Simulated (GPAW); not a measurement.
# HgBr2 (2H monolayer): G0W0 on several meshes in GPAW

Wanted: mesh dependence and cost of G0W0 for HgBr2 (2H monolayer).

Program: GPAW 26.7.0. Level of theory: PBE and many-body steps on it, plane waves. Results are calculated unless marked as measured.

Most raw output is cut from this account.

**1. The starting structure**

The cell holds 3 atoms: 1 Hg and 2 Br. Its edges and angles: a = 3.979 Å, b = 3.979 Å, c = 14.200 Å, α = 90.0°, β = 90.0°, γ = 120.0°. Vacuum lies along c.

Coordinates:

```xyz
3
Lattice="3.9786 0.0000 0.0000 -1.9893 3.4455 0.0000 0.0000 0.0000 14.2000" Properties=species:S:1:pos:R:3
Hg    0.0000    2.2970    7.1000
Br    1.9893    1.1485    8.8689
Br    1.9893    1.1485    5.3311
```

The structure was relaxed with PBE. The runs that relaxed it are not among those shown. Spin-orbit coupling is left out unless a step names it.

**2. Empty states on the mesh, 6×6×1 mesh, 326 bands**

This step: GPAW 26.7.0; DFT, PBE, plane waves, PAW.

The sums over transitions need many empty states on a uniform mesh; this step solves for them.

Contents of run.py:

```python
import json
import numpy as np
from gpaw.mpi import world
from gpaw import GPAW

calc = GPAW('gs.gpw').fixed_density(kpts={'size': (6, 6, 1), 'gamma': True},
    parallel={'domain': 1, 'band': 1},
    txt='nscf.txt')
calc.diagonalize_full_hamiltonian(nbands=326)
calc.write('full.gpw', mode='all')
res = {}
kpts = calc.get_ibz_k_points()
res['kpts'] = kpts
res['eigenvalues'] = [calc.get_eigenvalues(kpt=k) for k in range(len(kpts))]
res['n_electrons'] = calc.get_number_of_electrons()

if world.rank == 0:
    with open('result.json', 'w') as f:
        json.dump(res, f, default=lambda x: x.tolist())
```

The run is started by

```sh
$ mpirun -n 4 gpaw python run.py
```

Elapsed: 2.4 min, on 4 MPI ranks of Arm Neoverse V1, shared host; peak memory 5.8 GiB; 9.4 min of CPU time.

This step gave:

```
gap                                                           : 1.781 eV
k of the valence top                                          : 0, 0, 0
k of the conduction bottom                                    : 0, 0, 0
least direct gap                                              : 1.781 eV
k points computed                                             : 7
lowest point of the top converged band, above the valence top : 79.7397 eV
```

On this mesh the gap is 1.781 eV.

**3. 6×6×1**

Now the one-shot GW correction: screening in the RPA, then the self-energy of the levels asked for.

This step: G0W0 on PBE, plane waves, PAW.

Contents of run.py:

```python
import json
import numpy as np
from gpaw.mpi import world
from gpaw.response.g0w0 import G0W0

gw = G0W0('full.gpw',
    filename='gw',
    kpts=[0],
    bands=(14, 18),
    ecut=24,
    nbands=51,
    truncation='2D',
    integrate_gamma='sphere',
    q0_correction=True,
    frequencies={'type': 'nonlinear', 'domega0': 0.15, 'omega2': 15.0},
    eta=0.1,
    nblocksmax=True)
gw.calculate()
res = {mode: {k: v for k, v in r.items() if k != 'sigma_eskwn'}
       for mode, r in gw.all_results.items()}

if world.rank == 0:
    with open('result.json', 'w') as f:
        json.dump(res, f, default=lambda x: x.tolist())
```

The run is started by

```sh
$ mpirun -n 4 gpaw python run.py
```

It took 20 s on 4 MPI ranks; peak memory 1.7 GiB; 81 s of CPU time.

Numbers from this step:

```yaml
g0w0_gap_on_the_points_computed: 3.606 eV
least_direct_g0w0_gap_on_the_computed_points: 3.606 eV
z_at_the_valence_top: 0.7406
z_at_the_conduction_bottom: 0.7840
starting_gap_on_the_mesh: 1.781 eV
k_of_the_valence_top: 0, 0, 0
k_of_the_conduction_bottom: 0, 0, 0
```

The gap on the mesh goes from 1.78 eV to 3.61 eV, a correction of +1.82 eV.

**4. Empty states on the mesh, 9×9×1 mesh, 61 bands**

This step: DFT, PBE, plane waves, PAW.

Contents of run.py:

```python
import json
import numpy as np
from gpaw.mpi import world
from gpaw import GPAW

calc = GPAW('gs.gpw').fixed_density(kpts={'size': (9, 9, 1), 'gamma': True},
    nbands=71,
    convergence={'bands': 61},
    txt='nscf.txt')
calc.write('full.gpw', mode='all')
res = {}
kpts = calc.get_ibz_k_points()
res['kpts'] = kpts
res['eigenvalues'] = [calc.get_eigenvalues(kpt=k) for k in range(len(kpts))]
res['n_electrons'] = calc.get_number_of_electrons()

if world.rank == 0:
    with open('result.json', 'w') as f:
        json.dump(res, f, default=lambda x: x.tolist())
```

The run is started by

```sh
$ mpirun -n 4 gpaw python run.py
```

It took 18 s on 4 MPI ranks; peak memory 0.89 GiB.

Numbers from this step:

```yaml
gap: 1.781 eV
k_of_the_valence_top: 0, 0, 0
k_of_the_conduction_bottom: 0, 0, 0
least_direct_gap: 1.781 eV
k_points_computed: 12
lowest_point_of_the_top_converged_band_above_the_valence_top: 23.25 eV
```

On this mesh the gap is 1.781 eV.

**5. 9×9×1**

This step: G0W0 on PBE, plane waves, PAW.

Contents of run.py:

```python
import json
import numpy as np
from gpaw.mpi import world
from gpaw.response.g0w0 import G0W0

gw = G0W0('full.gpw',
    filename='gw',
    kpts=[0],
    bands=(14, 18),
    ecut=24,
    nbands=51,
    truncation='2D',
    integrate_gamma='sphere',
    q0_correction=True,
    frequencies={'type': 'nonlinear', 'domega0': 0.15, 'omega2': 15.0},
    eta=0.1,
    nblocksmax=True)
gw.calculate()
res = {mode: {k: v for k, v in r.items() if k != 'sigma_eskwn'}
       for mode, r in gw.all_results.items()}

if world.rank == 0:
    with open('result.json', 'w') as f:
        json.dump(res, f, default=lambda x: x.tolist())
```

The run is started by

```sh
$ mpirun -n 4 gpaw python run.py
```

Run time: 54 s. Hardware: 4 MPI ranks; peak memory 1.6 GiB.

Numbers from this step:

| Property | Result |
| --- | --- |
| G0W0 gap on the points computed | 3.578 eV |
| least direct G0W0 gap on the computed points | 3.578 eV |
| Z at the valence top | 0.7299 |
| Z at the conduction bottom | 0.7820 |
| starting gap on the mesh | 1.781 eV |
| k of the valence top | 0, 0, 0 |
| k of the conduction bottom | 0, 0, 0 |

Against G0W0 in GPAW (6×6×1 mesh, 51 bands, screening to 24 eV, full frequency, Hilbert transform), the gap moves by −0.028 eV.

**6. The runs together**

Times are wall times on 4 MPI ranks of Arm Neoverse V1, shared host, good to a factor of about two.

| run | mesh | bands | screening cutoff (eV) | DFT gap (eV) | gap on the mesh (eV) | direct (eV) | time |
| --- | --- | --- | --- | --- | --- | --- | --- |
| 6×6×1 | 6×6×1 | 51 | 24 | 1.781 | 3.606 | 3.606 | 20 s |
| 9×9×1 | 9×9×1 | 51 | 24 | 1.781 | 3.578 | 3.578 | 54 s |

**7. Summary of results**

```
6×6×1        : 3.606 eV
9×9×1        : 3.578 eV
known limits : not at the basis limit; no spin-orbit coupling
```

9×9×1: −0.028 eV against 6×6×1. Bands and cutoff are finite, so the gap is not at the basis limit. The miss can reach some tenths of an eV and take either sign; the mesh is an error of its own. These stock PAW sets were not made for GW; the filled d or f shell of Br lies in the frozen core, which bears on start and correction. In the G0W0 runs levels were corrected at 1 k point alone, so a gap called «on the mesh» is the least over those, and an edge elsewhere would be missed. Mesh or cutoff lie under what a gap needs, so these runs test behaviour and cost; their gaps are not to be quoted. The many-body steps are scalar-relativistic: spin-orbit coupling is not in them.

[Paths, hosts, dates, memory and timing lines, banners, echoed tables and standing remarks are left out of the program output.]

[Logs are printed without paths, hosts, clocks, repeated set-up lines and the standing remarks that a program may print on its own settings, such as how far it seeks lower states.]

[Runs of the session that timed out or met a known fault of the program may be left out.]

[Hosts, paths, dates, database ids (printed as entryN), source tags and the programs' standing remarks are cut or masked in the printed files.]
